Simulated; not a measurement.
# Vibrations of species on Ge(100)-2x1 dimers, part 2 of 3

Aim: bond lengths and vibrational modes of species bound on Ge(100)-2x1 dimers.

DFT PBE, scalar-relativistic, plane waves, PAW; PAW set soft_1.

So far. Step 2 (Relaxation of the host): The forces vanish by symmetry. Step 3 (Relaxation in the fixed cell: H on both atoms of the …): The largest force component left on a free atom is 2.3 meV/Å.

**4. Modes of the chosen sites: H on both atoms of the dimer**

Only 6 sites are displaced (4 Ge and 2 H), with their periodic images, and all others stay at rest. This gives the modes that are localised on these sites for less work than the whole matrix.

The input, input.yaml:

```yaml
crystal:
  lattice:
    - [8.1468058405, 0.0, 0.0]
    - [0.0, 4.0734029202, 0.0]
    - [0.0, 0.0, 45.4679982473]
  atoms:
    - { symbol: Ge, position: [0.0, 0.0, 0.1860362024] }
    - { symbol: Ge, position: [0.5, 0.0, 0.1860362024] }
    - { symbol: Ge, position: [0.25, 0.0, 0.2177106062] }
    - { symbol: Ge, position: [0.75, 0.0, 0.2177106062] }
    - { symbol: Ge, position: [0.2463473173, 0.5, 0.2491002088] }
    - { symbol: Ge, position: [0.7536526827, 0.5, 0.2491002088] }
    - { symbol: Ge, position: [0.0, 0.5, 0.2825461889] }
    - { symbol: Ge, position: [0.5, 0.5, 0.2787260318] }
    - { symbol: Ge, position: [0.0, 0.0, 0.315197589] }
    - { symbol: Ge, position: [0.5, 0.0, 0.3091210764] }
    - { symbol: Ge, position: [0.2654322339, 0.0, 0.3439308303] }
    - { symbol: Ge, position: [0.7345677661, 0.0, 0.3439308303] }
    - { symbol: Ge, position: [0.3449263565, 0.5, 0.3718289158] }
    - { symbol: Ge, position: [0.6550736435, 0.5, 0.3718289158] }
    - { symbol: H, position: [0.0, 0.314242, 0.1661237409] }
    - { symbol: H, position: [0.0, 0.685758, 0.1661237409] }
    - { symbol: H, position: [0.5, 0.314242, 0.1661237409] }
    - { symbol: H, position: [0.5, 0.685758, 0.1661237409] }
    - { symbol: H, position: [0.2794266625, 0.5, 0.4039755354] }
    - { symbol: H, position: [0.7205733375, 0.5, 0.4039755354] }
  periodic: [true, true, false]
kpoints:
  mp_grid: { grid: [4, 8, 1] }
hamiltonian:
  xc: pbe
  pseudopotentials: { kind: paw, paw: { folder: soft_1 } }
scf:
  occupations: { method: gaussian, width: 0.03 }
output:
  eigenvalues: true
phonons:
  method: fd
  supercell: [1, 1, 1]
  displaced_sites: [10, 11, 12, 13, 18, 19]
  rigid_motions: translations
```

The run is started by

```bash
dft run input.yaml --threads 8 --pin off --max-ram 20480MiB --backend cpu --events-out ev --progress --plain --runs-dir out
```

Numbers of over 12 decimals in the logs are rounded to 6 here.

What it wrote:

```text
[...]
Crystal: 20 atoms, lattice volume = 1508.866 Å³
Basis set: ecut = 420 eV, 29529 PW (Γ), exchange–correlation on 120×60×640 points (8 copies of the dense FFT grid, shifted against one another)
Bands: 122, of which v1, the nominal top of the filled ones, is band 101 counted from 1 (100 counted from 0)
Symmetry: 4 space group operations
k-points: 15 of 32
[...]
SCF iter   1: F=—  HF=-60224.700656 eV  |F-HF|=—  |Δ(HF+E_count)|=         —  Δρ=2.34e-2  dr2=7.21e0  ethr=3.10e-3  ⟨swp⟩=8.4  Hψ=7788  notcnv=0  defer=59
[...]
SCF iter  18: F=-60223.072193 eV  HF=-60223.072193 eV  |F-HF|=4.07e-10  |Δ(HF+E_count)|=  7.20e-10  Δρ=1.95e-8  dr2=9.59e-12  ethr=1.00e-12  ⟨swp⟩=4.0  Hψ=4631  notcnv=0
SCF 1 converged in 18 iterations: F = -60223.072193 eV  dr2 = 9.59e-12
[...]
Symmetry: 2 space group operations
k-points: 15 of 32 (time reversal used)
[...]
SCF iter  10: F=-60223.072157 eV  HF=-60223.072157 eV  |F-HF|=2.33e-10  |Δ(HF+E_count)|=  2.84e-10  Δρ=1.20e-8  dr2=3.47e-12  ethr=1.00e-12  ⟨swp⟩=7.9  Hψ=8539  notcnv=0
SCF 2 converged in 10 iterations: F = -60223.072157 eV  dr2 = 3.47e-12
[...]
SCF iter   6: F=-60223.072163 eV  HF=-60223.072163 eV  |F-HF|=1.16e-10  |Δ(HF+E_count)|=  3.06e-10  Δρ=1.50e-8  dr2=4.95e-12  ethr=1.00e-12  ⟨swp⟩=6.9  Hψ=8446  notcnv=0
SCF 3 converged in 6 iterations: F = -60223.072163 eV  dr2 = 4.95e-12
Symmetry: 1 space group operations
k-points: 18 of 32 (time reversal used)
[...]
SCF iter  10: F=-60223.072161 eV  HF=-60223.072161 eV  |F-HF|=9.90e-10  |Δ(HF+E_count)|=   1.18e-9  Δρ=7.83e-9  dr2=1.49e-12  ethr=1.00e-12  ⟨swp⟩=7.7  Hψ=10658  notcnv=0
SCF 4 converged in 10 iterations: F = -60223.072161 eV  dr2 = 1.49e-12
[...]
SCF iter   6: F=-60223.072161 eV  HF=-60223.072161 eV  |F-HF|=4.80e-10  |Δ(HF+E_count)|=  1.46e-11  Δρ=1.98e-8  dr2=2.22e-12  ethr=1.00e-12  ⟨swp⟩=7.1  Hψ=11020  notcnv=0
SCF 5 converged in 6 iterations: F = -60223.072161 eV  dr2 = 2.22e-12
[...]
SCF iter  10: F=-60223.072187 eV  HF=-60223.072187 eV  |F-HF|=2.84e-10  |Δ(HF+E_count)|=  2.40e-10  Δρ=8.67e-9  dr2=1.37e-12  ethr=1.00e-12  ⟨swp⟩=7.7  Hψ=8738  notcnv=0
SCF 6 converged in 10 iterations: F = -60223.072187 eV  dr2 = 1.37e-12
[...]
SCF iter   7: F=-60223.072184 eV  HF=-60223.072184 eV  |F-HF|=3.49e-10  |Δ(HF+E_count)|=   1.45e-9  Δρ=5.77e-9  dr2=1.30e-12  ethr=1.00e-12  ⟨swp⟩=7.1  Hψ=7468  notcnv=0
SCF 7 converged in 7 iterations: F = -60223.072184 eV  dr2 = 1.30e-12
[...]
SCF iter  10: F=-60223.072173 eV  HF=-60223.072173 eV  |F-HF|=5.09e-11  |Δ(HF+E_count)|=  4.37e-11  Δρ=9.18e-9  dr2=1.82e-12  ethr=1.00e-12  ⟨swp⟩=7.6  Hψ=10593  notcnv=0
SCF 8 converged in 10 iterations: F = -60223.072173 eV  dr2 = 1.82e-12
[...]
SCF iter   6: F=-60223.072171 eV  HF=-60223.072171 eV  |F-HF|=9.90e-10  |Δ(HF+E_count)|=   1.41e-9  Δρ=1.61e-8  dr2=4.31e-12  ethr=1.00e-12  ⟨swp⟩=6.9  Hψ=10816  notcnv=0
SCF 9 converged in 6 iterations: F = -60223.072171 eV  dr2 = 4.31e-12
[...]
SCF iter  10: F=-60223.072160 eV  HF=-60223.072160 eV  |F-HF|=2.76e-10  |Δ(HF+E_count)|=  4.95e-10  Δρ=1.03e-8  dr2=2.32e-12  ethr=1.00e-12  ⟨swp⟩=7.9  Hψ=8780  notcnv=0
SCF 10 converged in 10 iterations: F = -60223.072160 eV  dr2 = 2.32e-12
[...]
SCF iter   6: F=-60223.072162 eV  HF=-60223.072162 eV  |F-HF|=9.39e-10  |Δ(HF+E_count)|=  9.53e-10  Δρ=2.16e-8  dr2=2.24e-12  ethr=1.00e-12  ⟨swp⟩=6.7  Hψ=8658  notcnv=0
SCF 11 converged in 6 iterations: F = -60223.072162 eV  dr2 = 2.24e-12
[...]
SCF iter  10: F=-60223.072148 eV  HF=-60223.072148 eV  |F-HF|=1.02e-10  |Δ(HF+E_count)|=  4.07e-10  Δρ=8.53e-9  dr2=2.04e-12  ethr=1.00e-12  ⟨swp⟩=7.6  Hψ=10275  notcnv=0
SCF 12 converged in 10 iterations: F = -60223.072148 eV  dr2 = 2.04e-12
[...]
SCF iter   6: F=-60223.072147 eV  HF=-60223.072147 eV  |F-HF|=2.20e-9  |Δ(HF+E_count)|=  8.00e-11  Δρ=2.22e-8  dr2=2.53e-12  ethr=1.00e-12  ⟨swp⟩=6.8  Hψ=10127  notcnv=0
SCF 13 converged in 6 iterations: F = -60223.072147 eV  dr2 = 2.53e-12
SCF converged after 18 iterations
Free energy (F): -60223.072193 eV
[...]
Internal energy: -60223.072193 eV  (E = F + TS)
E sigma→0 (E₀):  -60223.072193 eV
Fermi energy:    -4.291475 eV
[...]
--- Forces (eV/Å), atoms counted from 1 ---
  atom   1  Ge     0.00000000     0.00000000     0.01417017
  atom   2  Ge     0.00000000     0.00000000     0.10468844
  atom   3  Ge    -0.20911065     0.00000000    -0.25368972
  atom   4  Ge     0.20911065     0.00000000    -0.25368972
  atom   5  Ge     0.00064093     0.00000000     0.00075785
  atom   6  Ge    -0.00064093     0.00000000     0.00075785
  atom   7  Ge     0.00000000     0.00000000     0.00000463
  atom   8  Ge     0.00000000     0.00000000     0.00001499
  atom   9  Ge     0.00000000     0.00000000    -0.00204115
  atom  10  Ge     0.00000000     0.00000000    -0.00230324
  atom  11  Ge    -0.00122644     0.00000000     0.00005841
  atom  12  Ge     0.00122644     0.00000000     0.00005841
  atom  13  Ge    -0.00043673     0.00000000     0.00022485
  atom  14  Ge     0.00043673     0.00000000     0.00022485
  atom  15  H      0.00000000    -0.40678224     0.08942603
  atom  16  H      0.00000000     0.40678224     0.08942603
  atom  17  H      0.00000000    -0.39531829     0.10535757
  atom  18  H      0.00000000     0.39531829     0.10535757
  atom  19  H      0.00059499     0.00000000     0.00059741
  atom  20  H     -0.00059499     0.00000000     0.00059741
  max |Σ_I F_I| component: 1.38e-6 eV/Å
--- Band table (eV; the first three rows and the last of 15) ---
  k-point 0: bands = [... 97 lower, -5.5066, -5.2227, -4.8805, -4.7989, -3.6684, -3.5614, -3.4128, -3.2543, ... 17 higher]
  k-point 1: bands = [... 97 lower, -5.7616, -5.5952, -5.1286, -4.8658, -3.2482, -3.0462, -2.7602, -2.7133, ... 17 higher]
  k-point 2: bands = [... 97 lower, -5.8948, -5.6864, -5.4552, -4.9287, -3.3151, -3.0457, -2.8415, -2.1974, ... 17 higher]
  k-point 14: bands = [... 97 lower, -6.4585, -6.4550, -6.3743, -6.2593, -2.8406, -2.6758, -2.5204, -2.3807, ... 17 higher]
  ° read free of the cell's end (the report's vacuum.weakly_bound_levels)
[...]
--- Phonons: 12 displaced members + reference (amplitude 0.0025 Å, Σ member SCF iterations 97) ---
  symmetry images taken by strict's conditions (phonons.symmetry_images: auto; settled by no image being taken that strict refuses)
  force constants formed among 6 of 20 sites (Ge 10, Ge 11, Ge 12, Ge 13, H 18, H 19); the other 14 at rest. The modes move the named sites alone.
  the frequencies, the zero-point energy and the sums are of the block with the acoustic sum rule laid on its rows. Row sums over every site: 1.9e-4 eV/Å² at the most
  transpose residual: 4.4e-5 eV/Å²
  largest component of a force at the reference: 1.2e-3 eV/Å on a named site, 4.1e-1 eV/Å on a site at rest
  frequencies among the named sites at Γ of the cell (cm⁻¹): 50.91 69.10 71.95 98.23 114.48 190.97 191.24 203.78 241.50 252.49 257.05 266.37 522.28 522.94 524.58 535.04 1966.33 1980.96
  unstable modes among the named sites: 0
  frequencies as built, with no sum rule (cm⁻¹): 50.91 69.10 71.95 98.23 114.48 190.97 191.24 203.78 241.50 252.49 257.05 266.37 522.27 522.97 524.61 535.04 1966.32 1980.95
  zero-point energy: 0.499668 eV/cell   skipped modes (ω ≤ 0): 0
  not written: the harmonic force-constant file, the file of eigenvectors (these modes' are written with the force constants), the density of states and the dispersion, which are of every site
```

Wall time 17 min (8 threads of Arm Neoverse N1, shared host); peak memory 7.6 GiB.

Reading the cycles: dr2 is the Hartree energy of the density residual (eV), the measure of convergence; HF is the Harris–Foulkes estimate of the energy, which meets the free energy F at convergence.

The other atoms of the cell are at rest; shares are of the kinetic energy, a minus sign marks an imaginary mode, and where like sites share a mode the one named is one choice of several. Modes of the displaced sites:

```
mode  frequency (cm⁻¹)  share of Ge (%)  share of H (%)  site with the largest share  its share (%)
   1              50.9              100               0                         Ge13             27
   2              69.1              100               0                         Ge12             25
   3              72.0               98               2                         Ge13             42
   4              98.2               99               1                         Ge13             37
   5             114.5               99               1                         Ge14             33
   6             191.0              100               0                         Ge11             44
   7             191.2              100               0                         Ge12             45
   8             203.8               97               3                         Ge13             33
   9             241.5               99               1                         Ge12             32
  10             252.5              100               0                         Ge11             26
  11             257.1               99               1                         Ge11             27
  12             266.4               98               2                         Ge12             25
  13             522.3                3              97                          H20             49
  14             522.9                2              98                          H19             49
  15             524.6                2              98                          H20             49
  16             535.0                3              97                          H19             49
  17            1966.3                1              99                          H19             49
  18            1981.0                1              99                          H20             49
```

The same force constants with another mass on the added atoms, against the natural mean mass; listed are the real modes with at least half of their motion on these atoms, followed through small steps of mass, less those that pass through avoided crossings, where the squared overlap of new and old mass-weighted patterns is under 0.8. Modes after a change of mass:

| substitution | mode | frequency (cm⁻¹) | after (cm⁻¹) | ratio |
| --- | --- | --- | --- | --- |
| D for H | 13 | 522.3 | 375.5 | 1.391 |
| D for H | 14 | 522.9 | 374.1 | 1.398 |
| D for H | 15 | 524.6 | 375.8 | 1.396 |
| D for H | 16 | 535.0 | 384.1 | 1.393 |
| D for H | 17 | 1966.3 | 1400.0 | 1.405 |
| D for H | 18 | 1981.0 | 1411.0 | 1.404 |

The highest mode of the block lies at 1981.0 cm⁻¹; the acoustic sum rule moved it by 0.0 cm⁻¹.

**5. Relaxation in the fixed cell: H and NH2 on one dimer**

The slab carries H and NH2 on one dimer. Its plane takes the lattice constant of the bulk relaxed at this level. The lowest layers and the H atoms that close the back face are held, and the other atoms relax. The program lengthens the typed cell of 26.6 Å along the normal to 46.7 Å, as its cut-off of the electrostatics needs, and moves no atom.

System of this step: H and NH2 on one dimer on Ge(100)-2x1 dimers. The cell holds 22 atoms: 14 Ge, 7 H and 1 N. Its edges and angles: a = 8.147 Å, b = 4.073 Å, c = 46.713 Å, α = 90.0°, β = 90.0°, γ = 90.0°. It derives from Ge. Vacuum lies along c.

The input, input.yaml:

```yaml
crystal:
  lattice:
    - [8.1468058405, 0.0, 0.0]
    - [0.0, 4.0734029202, 0.0]
    - [0.0, 0.0, 26.5629800488]
  atoms:
    - { symbol: Ge, position: [0.0, 0.0, 0.31844] }
    - { symbol: Ge, position: [0.5, 0.0, 0.31844] }
    - { symbol: Ge, position: [0.25, 0.0, 0.372657] }
    - { symbol: Ge, position: [0.75, 0.0, 0.372657] }
    - { symbol: Ge, position: [0.25, 0.5, 0.426874] }
    - { symbol: Ge, position: [0.75, 0.5, 0.426874] }
    - { symbol: Ge, position: [0.0, 0.5, 0.481091] }
    - { symbol: Ge, position: [0.5, 0.5, 0.481091] }
    - { symbol: Ge, position: [0.0, 0.0, 0.535308] }
    - { symbol: Ge, position: [0.5, 0.0, 0.535308] }
    - { symbol: Ge, position: [0.25, 0.0, 0.589525] }
    - { symbol: Ge, position: [0.75, 0.0, 0.589525] }
    - { symbol: Ge, position: [0.345722, 0.5, 0.638055] }
    - { symbol: Ge, position: [0.654278, 0.5, 0.638055] }
    - { symbol: H, position: [0.0, 0.314242, 0.284355] }
    - { symbol: H, position: [0.0, 0.685758, 0.284355] }
    - { symbol: H, position: [0.5, 0.314242, 0.284355] }
    - { symbol: H, position: [0.5, 0.685758, 0.284355] }
    - { symbol: H, position: [0.285234, 0.5, 0.692216] }
    - { symbol: "N", position: [0.730388, 0.5, 0.706204] }
    - { symbol: H, position: [0.800748, 0.697305, 0.715645] }
    - { symbol: H, position: [0.800748, 0.302695, 0.715645] }
  periodic: [true, true, false]
kpoints:
  mp_grid: { grid: [4, 8, 1] }
hamiltonian:
  xc: pbe
  pseudopotentials: { kind: paw, paw: { folder: soft_1 } }
scf:
  occupations: { method: gaussian, width: 0.03 }
output:
  forces: true
  eigenvalues: true
relax:
  adjacent_minimum: "off"
  f_tol: 0.003
  max_steps: 120
  constraints: [{ sites: [0, 1, 2, 3, 14, 15, 16, 17] }]
```

What it wrote:

```text
[...]
Crystal: 22 atoms, lattice volume = 1550.171 Å³
Basis set: ecut = 420 eV, 30295 PW (Γ), exchange–correlation on 120×60×640 points (8 copies of the dense FFT grid, shifted against one another)
Bands: 126, of which v1, the nominal top of the filled ones, is band 104 counted from 1 (103 counted from 0)
Symmetry: 2 space group operations
[...]
k-points: 15 of 32 (time reversal used)
[...]
- { symbol: Ge, position: [0.656138, 0.5, 0.362267] }
    - { symbol: H, position: [0.0, 0.314242, 0.161697] }
    - { symbol: H, position: [0.0, 0.685758, 0.161697] }
    - { symbol: H, position: [0.5, 0.314242, 0.161697] }
    - { symbol: H, position: [0.5, 0.685758, 0.161697] }
    - { symbol: H, position: [0.278534, 0.5, 0.393369] }
    - { symbol: N, position: [0.728082, 0.5, 0.400696] }
    - { symbol: H, position: [0.797810, 0.700915, 0.405425] }
    - { symbol: H, position: [0.797810, 0.299085, 0.405425] }
[key lines of the parts left out:]
SCF converged after 4 iterations
Free energy (F): -60623.573657 eV
Fermi energy:    -4.304952 eV
```

The job ended after 11 min (8 threads; peak memory 7.2 GiB).

Step by step:

```csv
step,energy less that of the first step (eV),largest force component (eV/Å)
1,0.0000,0.8435
2,-0.1496,0.4084
3,-0.1646,0.4900
4,-0.1738,0.1028
5,-0.1744,0.0475
6,-0.1746,0.0022
7,-0.1746,0.0022
```

Forces are held to the 2 operations that the run works with; a distortion that breaks them can't arise in this run.

The atoms that moved most (Å):

```
atom      dx      dy      dz  length
Ge10  -0.015   0.000  -0.155   0.156
Ge12  -0.124   0.000  -0.026   0.127
Ge11   0.109   0.000  -0.011   0.110
 Ge9  -0.002   0.000   0.106   0.106
 Ge8   0.001   0.000  -0.102   0.102
 H21  -0.024   0.015  -0.071   0.076
 H22  -0.024  -0.015  -0.071   0.076
 Ge7   0.000   0.000   0.064   0.064
```

This step gave:

| Item | Value |
| --- | --- |
| gap on the k-mesh | 0.9521 eV |

The largest force component left on a free atom is 2.2 meV/Å.

(Part 2 of 3 ends here.)

[Logs are printed without paths, hosts, clocks, repeated set-up lines and the standing remarks that a program may print on its own settings, such as how far it seeks lower states.]

[Hosts, paths, dates, database ids (printed as entryN), source tags and the programs' standing remarks are cut or masked in the printed files.]
